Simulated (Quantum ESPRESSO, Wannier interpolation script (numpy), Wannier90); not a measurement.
# Turning the moments of 2H ScF2 monolayer, part 2 of 2

Aim: see how the Hall vector of 2H ScF2 monolayer follows the direction of the moments.

Quantum ESPRESSO and Wannier90; PBE, plane waves, spinors with spin–orbit coupling; Wannier interpolation.

So far. Step 3 (Relaxation): Over 8 geometries the lattice constant goes from 3.075 to 3.105 Å and the thickness between the outer atoms from 2.52 to 2.51 Å; the total force ends at 0.012 eV/Å. Step 4 (The state with spin–orbit coupling, Quantum ESPRESSO): The run ends ferromagnetic, in the typed pattern.

**8. Berry-phase sums**

Level of this step: Wannier interpolation of PBE plane-wave DFT on spinors with spin-orbit coupling, PseudoDojo norm-conserving fully relativistic potentials; rigid bands, intrinsic parts; majority spin along the axis (Wannier interpolation script (numpy)).

Now the model is summed over the zone. Several meshes show the convergence; the finer ones use the symmetry of the state to skip equivalent points.

A script takes Wannier90's subspace and gauge as they are, with no iterations of its own, and reads the exact spin matrices. Pairs of states closer than 0.02 eV are damped in the spin and orbital sums (the key broadening serves the optics alone). Meshes are rounded to multiples of the Wannier mesh, and the results are averaged over the point group, which imposes its zeros and equalities. The cell holds 15.9 Å along the normal, vacuum included. Logs give S/cm of that cell; tables and results give the sheet's conductance, and components with a current or field along the normal have no meaning. The axis is that of the majority spin, which the programs print as a positive magnetization.

The input, berry.in:

```
seed = w
model = wannier90
reduce_mesh = true
fermi_energy = -0.13171
temperature = 300
threads = 4
moments = 0.000 0.000 0.454  -0.000 0.000 0.026  0.000 -0.000 0.026
meshes = 60 60 1  130 130 1  195 195 1
outer_window = -26.25 23.72
frozen_window = -26.25 2.48
broadening = 0.2
plane = -0.5 -0.5 -0.0  1 0 0  0 1 0
plane_points = 61
filled_bands = 17
```

Launch:

```console
$ python berry.py berry.in
```

The log of the run:

```text
Wannier interpolation of Berry-phase quantities

 bands 94, functions 28, k-points 25 (5 5 1), neighbours 8
 states in the outer window: 76 to 93; frozen: 22 to 26
 subspace: Omega_I = 20.9551 A^2 [...]; least singular value of the projections 2.06e-01; [...]; share on the trial orbitals 0.9673
 total spread 26.0104 A^2
   n      centre (A)                     spread (A^2)
   1   -0.0340    0.0199    7.9699     3.2843
   2   -0.0114    0.0066    7.9687     2.6703
   3   -0.0001    0.0001    7.9700     1.0418
   4   -0.0001    0.0001    7.9700     1.0360
   5   -0.0001    0.0309    7.9700     1.0269
   6   -0.0001    0.0260    7.9700     1.0526
[...]
sums are averaged over 12 operations of the point group (6 with time reversal)
 model ready after 1 s

 anomalous Hall conductivity at the Fermi level (S/cm)
   mesh            T = 0: yz          zx          xy    |  T: yz          zx          xy       seconds   points summed
   60   60    1          0.0         0.0         0.0  |         0.0         0.0         0.0       1.5      3600
  130  130    1          0.0         0.0         0.0  |         0.0         0.0         0.0       1.3      3150
  195  195    1          0.0         0.0         0.0  |         0.0         0.0         0.0       2.8      6850
 mesh 60 60 1: spin Hall z:xy x:yz y:zx       0.1       0.2       0.2; orbital      28.8     -41.3     -51.0; Nernst   0.000   0.000   0.000
 mesh 130 130 1: spin Hall z:xy x:yz y:zx       0.2       0.2       0.2; orbital      28.8     -41.3     -51.0; Nernst   0.000   0.000   0.000
 mesh 195 195 1: spin Hall z:xy x:yz y:zx       0.2       0.2       0.2; orbital      28.8     -41.3     -51.0; Nernst   0.000   0.000   0.000
 largest part removed by the averaging on the shifted mesh 60 60 1 (noise of model and mesh): ahc 0, shc 0, ohc 0

 at the Fermi level, T = 300 K: states below 17.000, density of states 0.000 /eV a cell
[...]
plasma energies xx yy zz (eV):    0.000    0.000    0.000
 spin moment of the model (muB):    0.000    0.000    1.000
 orbital moment about the atoms (muB):   0.0000   0.0000  -0.0043
 spin Hall conductivity ((hbar/e) S/cm); rows current, columns field
   x         0.0        0.0        0.0
             0.0        0.0        0.2
             0.0       -0.2        0.0
   y         0.0        0.0       -0.2
             0.0        0.0        0.0
             0.2        0.0        0.0
   z         0.0        0.2        0.0
            -0.2        0.0        0.0
             0.0        0.0        0.0
 orbital (atom-centred) Hall conductivity ((hbar/e) S/cm); rows current, columns field
   x         0.0        0.0        0.0
             0.0        0.0      -41.3
             0.0       51.0        0.0
   y         0.0        0.0       41.3
             0.0        0.0        0.0
           -51.0        0.0        0.0
   z         0.0       28.8        0.0
           -28.8        0.0        0.0
             0.0        0.0        0.0
[...]
curvature map on 61 x 61 points: largest |Omega| x y z (A^2)        0.0        0.0        1.9

 hybrid Wannier centres of the lowest 17 bands of the model
   normal  place   least direct gap (eV)   Chern number
   b3      0.0          1.251                  0

 done after 9 s
```

The job ended after 9.5 s (4 threads of Arm Neoverse V1, shared host; peak memory 0.19 GiB; 26 s of CPU time).

The model follows the run's bands within 1.92 eV of the Fermi energy to 44 meV r.m.s. and 195 meV at worst, inside the 50 and 400 meV that were set as limits.

On the meshes from coarse to fine the Hall conductance at 300 K reads 0.000, 0.000 and 0.000 e²/h. The value is small.

On the meshes from coarse to fine the spin Hall component z:xy at 300 K reads 0.000, 0.001 and 0.001 (hbar/e) e²/h. The value is small.

The flow of the hybrid Wannier centres of the lowest 17 bands gives Chern number 0.

T = 300 K, mesh [195, 195, 1]. Table of anomalous Hall conductivity, xy by shift of the Fermi energy, zero at the neutral filling:

```tsv
shift of the Fermi energy (eV)	anomalous Hall conductivity, xy (e²/h)
-1.50	0
-1.40	0
-1.30	0
-1.20	0
-1.10	0
-1.00	0
-0.90	0.002
-0.80	0.008
-0.65	0.003
-0.55	0.002
-0.45	0.001
-0.35	0
-0.25	0
-0.15	0
-0.05	0
0.00	0
0.05	0
0.15	0
0.25	0
0.35	0
0.45	-0.001
0.55	-0.007
0.65	-0.011
0.80	-0.007
0.90	-0.002
1.00	0
1.10	0.024
1.20	0.255
1.30	0.052
1.40	-0.013
1.50	0.017
```

T = 300 K, mesh [195, 195, 1]. The spin Hall conductivity, z:xy by shift of the Fermi energy, zero at the neutral filling:

shift of the Fermi energy (eV), spin Hall conductivity, z:xy ((hbar/e) e²/h) and a bar from the least value:
```
    -1.50      0.001 ############################
    -1.40      0.001 ############################
    -1.30      0.001 ############################
    -1.20      0.001 ############################
    -1.10      0.001 ############################
    -1.00      0.001 ############################
    -0.90      0.000 ############################
    -0.80     -0.003 ###########################
    -0.65     -0.001 ############################
    -0.55      0.000 ############################
    -0.45      0.000 ############################
    -0.35      0.000 ############################
    -0.25      0.001 ############################
    -0.15      0.001 ############################
    -0.05      0.001 ############################
     0.00      0.001 ############################
     0.05      0.001 ############################
     0.15      0.001 ############################
     0.25      0.001 ############################
     0.35      0.000 ############################
     0.45      0.000 ############################
     0.55     -0.003 ###########################
     0.65     -0.005 ###########################
     0.80     -0.003 ###########################
     0.90      0.000 ############################
     1.00      0.000 ############################
     1.10     -0.011 #########################
     1.20     -0.103 
     1.30     -0.017 #######################
     1.40      0.007 ##############################
     1.50     -0.008 ##########################
```

**9. SCF on spinors, Quantum ESPRESSO**

The moments are set along another axis, and the chain is run anew.

Starting order: parallel moments, majority spin along (1.00, 0.00, 0.00).

The input, scf.in:

```
&control
  calculation = 'scf', prefix = 'w', outdir = './tmp', pseudo_dir = './pseudo'
/
&system
  ibrav = 0, nat = 3, ntyp = 2
  ecutwfc = 71
  occupations = 'smearing', smearing = 'fd', degauss = 0.003675
  nbnd = 39
  noncolin = .true., lspinorb = .true.
  starting_magnetization(1) = 0.136, angle1(1) = 90.0000, angle2(1) = 0.0000
/
&electrons
  conv_thr = 1e-09, mixing_beta = 0.4, mixing_mode = 'plain', electron_maxstep = 100
/
CELL_PARAMETERS angstrom
 3.10548737 0.00000000 0.00000000
 -1.55274369 2.68943096 0.00000000
 0.00000000 0.00000000 15.94000000
ATOMIC_SPECIES
 Sc 1.0 Sc.upf
 F 1.0 F.upf
ATOMIC_POSITIONS crystal
 Sc -0.00000000 -0.00000000 0.50000000
 F 0.33333333 0.66666667 0.57857682
 F 0.33333333 0.66666667 0.42142317
K_POINTS automatic
 8 8 1 0 0 0
```

Launch:

```console
$ OMP_NUM_THREADS=1 mpirun -n 4 pw.x -nk 4 -in scf.in > scf.out
```

The log of the run:

```text
[excerpt: banner, timings and solver notes left out]
[banner, memory and clock lines left out]
     bravais-lattice index     =            0
     lattice parameter (alat)  =       5.8685  a.u.
     unit-cell volume          =     898.4111 (a.u.)^3
     number of atoms/cell      =            3
     number of atomic types    =            2
     number of electrons       =        25.00
[...]
xc contribution           =     -38.50662065 Ry
     ewald contribution        =     272.62834952 Ry
     total magnetization       =     1.00     0.00    -0.00 Bohr mag/cell
     absolute magnetization    =     1.00 Bohr mag/cell
     convergence has been achieved in  11 iterations
     XML data file, charge density, pseudopotentials, collected wavefunctions
                                        0.00s GPU  (     325 calls)
                                        0.00s GPU  (     325 calls)
[key lines of the parts left out:]
!    total energy              =    -195.76668510 Ry
the Fermi energy is    -0.1591 ev
```

It took 84 s on 4 MPI ranks; 5.6 min of CPU time.

Numbers from this step:

- Fermi energy: -0.1591 eV
- magnetization: 1, 0, 0 μB
- absolute magnetization: 1 μB

The run ends ferromagnetic, in the typed pattern.

**10. Wannier90**

Wannier90 is run for this member, with no localisation steps.

The input, w.win:

```
num_wann = 28
num_bands = 94
exclude_bands = 1-8
dis_win_max = 23.72
dis_froz_max = 2.47
dis_num_iter = 100
dis_conv_tol = 1e-7
dis_mix_ratio = 0.8
num_iter = 0
conv_tol = 1e-6
conv_window = 4
num_print_cycles = 50
guiding_centres = true
spinors = true
spn_formatted = true
write_u_matrices = true
begin projections
f=-0.000000,-0.000000,0.500000:s;d
f=0.333333,0.666667,0.578577:s;p
f=0.333333,0.666667,0.421423:s;p
end projections
begin unit_cell_cart
ang
 3.10548737 0.00000000 0.00000000
 -1.55274369 2.68943096 0.00000000
 0.00000000 0.00000000 15.94000000
end unit_cell_cart
begin atoms_frac
Sc -0.00000000 -0.00000000 0.50000000
F 0.33333333 0.66666667 0.57857682
F 0.33333333 0.66666667 0.42142317
end atoms_frac
mp_grid = 5 5 1
begin kpoints
 0.0000000000 0.0000000000 0.0000000000
 0.0000000000 0.2000000000 0.0000000000
 0.0000000000 0.4000000000 0.0000000000
 ... (the rest of the uniform mesh)
end kpoints
```

Launch:

```console
$ OMP_NUM_THREADS=1 mpirun -n 4 wannier90.x w > wannier90.out
```

The log of the run:

```text
[excerpt: banners, tables of k-points and intermediate centres left out]
                                    SYSTEM
                                    ------
                              Lattice Vectors (Ang)
                    a_1     3.105487   0.000000   0.000000
                    a_2    -1.552744   2.689431   0.000000
                    a_3     0.000000   0.000000  15.940000
                   Unit Cell Volume:     133.13078  (Ang^3)
                        Reciprocal-Space Vectors (Ang^-1)
                    b_1     2.023253   1.168125  -0.000000
[...]
 All done: wannier90 exiting
```

Wannier90's subspace iteration was stopped at its cap, which is common practice; the check of the interpolation is the first test of the model.

Read from the output:

* gauge-invariant spread: 20.95 Å²
* diagonal spread: 0.07125 Å²
* off-diagonal spread: 4.996 Å²
* total spread: 26.02 Å²

Interpolated by postw90 (geninterp) along a path through the zone, the model misses the run's bands near the Fermi energy by 44 meV r.m.s. (193 meV at most).

**11. Berry-phase sums**

The same sums are made on Wannier90's model.

The input, berry.in:

```
seed = w
model = wannier90
reduce_mesh = true
fermi_energy = -0.13171
temperature = 300
threads = 4
moments = 0.454 -0.000 -0.000  0.026 -0.000 0.000  0.026 -0.000 -0.000
meshes = 60 60 1  130 130 1  195 195 1
outer_window = -26.25 23.72
frozen_window = -26.25 2.47
broadening = 0.2
plane = -0.5 -0.5 -0.0  1 0 0  0 1 0
plane_points = 61
filled_bands = 17
```

Launch:

```console
$ python berry.py berry.in
```

The log of the run:

```text
Wannier interpolation of Berry-phase quantities

 bands 94, functions 28, k-points 25 (5 5 1), neighbours 8
 states in the outer window: 76 to 93; frozen: 22 to 26
 subspace: Omega_I = 20.9511 A^2 [...]; least singular value of the projections 2.06e-01; [...]; share on the trial orbitals 0.9673
 total spread 26.0185 A^2
   n      centre (A)                     spread (A^2)
   1   -0.0226    0.0315    7.9692     2.9809
   2   -0.0225    0.0315    7.9693     2.9809
   3   -0.0001    0.0002    7.9700     1.0390
   4   -0.0001    0.0002    7.9700     1.0390
   5   -0.0001    0.0285    7.9700     1.0396
   6   -0.0001    0.0285    7.9700     1.0396
[...]
sums are averaged over 4 operations of the point group (2 with time reversal)
 model ready after 1 s

 anomalous Hall conductivity at the Fermi level (S/cm)
   mesh            T = 0: yz          zx          xy    |  T: yz          zx          xy       seconds   points summed
   60   60    1          0.0         0.0         0.0  |         0.0         0.0         0.0       1.6      3600
  130  130    1          0.0         0.0         0.0  |         0.0         0.0         0.0       2.0      4575
  195  195    1          0.0         0.0         0.0  |         0.0         0.0         0.0       4.2     10000
 mesh 60 60 1: spin Hall z:xy x:yz y:zx       0.0       0.2       0.2; orbital      28.7     -41.2     -51.0; Nernst   0.000   0.000   0.000
 mesh 130 130 1: spin Hall z:xy x:yz y:zx       0.0       0.2       0.2; orbital      28.8     -41.2     -51.0; Nernst   0.000   0.000   0.000
 mesh 195 195 1: spin Hall z:xy x:yz y:zx       0.0       0.2       0.2; orbital      28.8     -41.2     -51.0; Nernst   0.000   0.000   0.000
 largest part removed by the averaging on the shifted mesh 60 60 1 (noise of model and mesh): ahc 0, shc 0, ohc 0

 at the Fermi level, T = 300 K: states below 17.000, density of states 0.000 /eV a cell
[...]
plasma energies xx yy zz (eV):    0.000    0.000    0.000
 spin moment of the model (muB):    1.000    0.000    0.000
 orbital moment about the atoms (muB):  -0.0041   0.0000   0.0000
 spin Hall conductivity ((hbar/e) S/cm); rows current, columns field
   x         0.0        0.0        0.0
             0.0        0.0        0.2
             0.0       -0.2        0.0
   y         0.0        0.0       -0.2
             0.0        0.0        0.0
             0.2        0.0        0.0
   z         0.0        0.0        0.0
             0.1        0.0        0.0
             0.0        0.0        0.0
 orbital (atom-centred) Hall conductivity ((hbar/e) S/cm); rows current, columns field
   x         0.0        0.0        0.0
             0.0        0.0      -41.2
             0.0       51.1        0.0
   y         0.0        0.0       41.4
             0.0        0.0        0.0
           -51.0        0.0        0.0
   z         0.0       28.8        0.0
           -29.0        0.0        0.0
             0.0        0.0        0.0
[...]
curvature map on 61 x 61 points: largest |Omega| x y z (A^2)        0.0        0.0        1.9

 hybrid Wannier centres of the lowest 17 bands of the model
   normal  place   least direct gap (eV)   Chern number
   b3      0.0          1.250                  0

 done after 11 s
```

Wall time 12 s (4 threads); peak memory 0.19 GiB; 35 s of CPU time.

The model follows the run's bands within 1.92 eV of the Fermi energy to 44 meV r.m.s. and 193 meV at worst, inside the 50 and 400 meV that were set as limits.

The flow of the hybrid Wannier centres of the lowest 17 bands gives Chern number 0.

The magnetic point group allows no Hall current in the plane, so the Hall and Nernst sums vanish at every filling.

**12. The runs together**

```tsv
run	Hall conductance, xy (e²/h)	miss along the path near the Fermi energy, r.m.s. (eV)
spin along (0.00, 0.00, 1.00)	0	0.0444
spin along (1.00, 0.00, 0.00)	0	0.0438
```

```tsv
run	least direct gap of the model (eV)	Chern number
spin along (0.00, 0.00, 1.00)	1.251	0
spin along (1.00, 0.00, 0.00)	1.250	0
```

**13. Results**

* Hall conductance, xy, spin along (0.00, 0.00, 1.00): 0 e²/h
* Hall conductance, xy, spin along (1.00, 0.00, 0.00): 0 e²/h

What this shows: The sheet's Hall conductance is 0 e²/h with the spin along the normal and 0 e²/h with it in the plane, where the symmetry of this direction forbids it at every filling. The Chern number of the lowest bands stays 0 over the series. The free energies of the axes agree within 0.05 meV a cell, too close to name an easy axis. Only the intrinsic part is computed; wherever there are carriers, scattering adds side-jump and skew parts of either sign. The typed magnetic state was kept; it was not shown to be the lowest, and a real sample may order otherwise. Without a Hubbard U, semilocal functionals describe the d shells of such compounds poorly.

[Logs and program files are shortened in this print: banners, set-up blocks, solver, clock and traceback lines can be left out without a mark of their own.]

[Logs are printed without paths, hosts, clocks, repeated set-up lines and the standing remarks that a program may print on its own settings, such as how far it seeks lower states.]

[Hosts, paths, dates, database ids (printed as entryN), source tags and the programs' standing remarks are cut or masked in the printed files.]

[Where a cell is said to come from a database of computed structures, the database is the Materials Project.]

[Lattice constants of own cells that a recipe calls measured were typed without a cited source.]

[This study's Quantum ESPRESSO runs used version 7.5.]
